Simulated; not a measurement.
Computed results, one entry a study.

```
1T-CaI2 monolayer in a perpendicular field
1.0
     4.49340    0.00000    0.00000
    -2.24670    3.89140    0.00000
     0.00000    0.00000   21.53672
I Ca
2 1
Direct
  0.66667 0.33333 0.41789
  0.33333 0.66667 0.58211
  0.00000 0.00000 0.50000
# method: plane-wave DFT, r2SCAN-D4, built-in PAW (and 2 further levels or steps)
# program: unnamed code
# settings of one run: cutoff 500 eV, 12×12×1 k-mesh, smearing width 0.02585 eV, 1 layers, stack 1T-CaI2 monolayer
# cost: 9 runs, 3 min in all on 4 threads of Intel Xeon Platinum 8488C (Sapphire Rapids), shared host (the runs of this entry)
# notes: The program’s warnings: xc potential rough in thin density. Semilocal functionals give gaps that are too small, and excitons are not included. Spin-orbit coupling is left out, which matters for the bands of elements this heavy.
# gap without field: 4.37 eV
# ionisation energy, upper face: 7.04 eV
# electron affinity, upper face: 2.67 eV
# equivalent conductor thickness, atoms held: 5.01 Å
```

[Logs are printed without paths, hosts, clocks, repeated set-up lines and the standing remarks that a program may print on its own settings, such as how far it seeks lower states.]

[Hosts, paths, dates, database ids (printed as entryN), source tags and the programs' standing remarks are cut or masked in the printed files.]

[Maps of the electrostatic potential energy from the program leave out the sawtooth potential of an applied field or a dipole correction, so their vacuum need not be flat; planar profiles and work functions include it.]
